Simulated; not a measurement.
## Ir(111) slab, 3 layers: vibrational entropy S against temperature, fitted and tested on a withheld row

System: Ir(111) slab, 3 layers, 3 Ir in the cell. Cell as run: a = 2.664, b = 2.664, c = 32.668 Å, angles 90.0, 90.0, 120.0°, 3 atoms. From the study “Lattice dynamics of Ir(111) slab, 3 layers”.

Method: DFT PBEsol, scalar-relativistic, plane waves, PAW; PAW set soft_1. Settings shared by all rows: cutoff 420 eV, 18×18×1 k-mesh, 6×6×1 q-mesh, Methfessel-Paxton occupations, smearing width 0.2 eV, PAW set soft 1. Values taken over the cell's volume include its vacuum. The program's warnings: symmetry narrowed by fft grid and vibrations at or below zero. No mode is imaginary at the 7 irreducible wavevectors solved, but between them the interpolated path dips to 4.1i cm⁻¹, so stability is not settled. In a sheet or slab the interpolated bending branch near Γ is rough, since the rotational sum rule isn't imposed. Spin-orbit coupling is left out, which can matter for the heavy elements here. The starting cell was built on a prototype and not taken from a measurement. These are harmonic frequencies at zero temperature: anharmonic shifts, linewidths and thermal expansion are left out.

Harmonic thermodynamic functions per atom, from the density of states. Interpolated from a 6×6×1 q mesh.

Computed values, one withheld:

```csv
temperature (K),vibrational entropy S (J/mol-atom/K)
0,0.00
100,12.67
200,27.03
300,36.53
400,?
500,48.94
600,53.43
700,57.24
800,60.54
900,63.46
1000,66.08
```

**Question.** Choose a law, fit it, and give the withheld vibrational entropy S (temperature = 400 K).

**Law.** At high temperature the harmonic entropy is S = 3R [ln(T/θ₀) + 1] + b/T², with kθ₀ the geometric mean of ħω, so S − 3R ln T is a straight line in 1/T² (3R = 24.943 J/(mol K), T in K). Only rows from 300 K up are used. In symbols, S − 3R ln T = c0 + c1 (10⁴/T²), with vibrational entropy S in J/mol-atom/K.

**Fit.** Least squares on 7 rows: the means are 0.0338953 for 10⁴/T² and -106.107 for S − 3R ln T; the sums about the means are Sxx = 0.00758787 and Sxy = 0.0360947. So c1 = Sxy/Sxx = 4.7569 and c0 = -106.107 − c1 × 0.0338953 = -106.268.

```
temperature (K)    10⁴/T²  S − 3R ln T  computed     fit  computed − fit
            300   0.11111    -105.7417     36.53  36.532          -0.002
            500      0.04    -106.0735     48.94  48.936           0.004
            600  0.027778    -106.1312     53.43  53.425           0.005
            700  0.020408    -106.1662     57.24  57.235           0.005
            800  0.015625    -106.1969     60.54  60.543          -0.003
            900  0.012346    -106.2149     63.46  63.466          -0.006
           1000      0.01    -106.2229     66.08  66.082          -0.002
```

The intercept is 3R (1 − ln θ₀), so θ₀ = exp(1 − c0/3R) = 193 K, or 134 cm⁻¹.

**Prediction.** At temperature = 400 K, 10⁴/T² = 0.0625, the fit gives S − 3R ln T = -105.9707, so the law predicts 43.477 J/mol-atom/K. The computed value is 43.48 J/mol-atom/K, within one unit of its last digit of the prediction. The row lies between fitted rows, so this is an interpolation.

Measured cost: 21 min on 8 threads of Arm Neoverse V2, shared host (DFPT phonons, PBEsol, Ir, 3 atoms, k-mesh 18×18×1, cutoff 420 eV, q-mesh 6×6×1).

[Logs are printed without paths, hosts, clocks, repeated set-up lines and the standing remarks that a program may print on its own settings, such as how far it seeks lower states.]

[Hosts, paths, dates, database ids (printed as entryN), source tags and the programs' standing remarks are cut or masked in the printed files.]
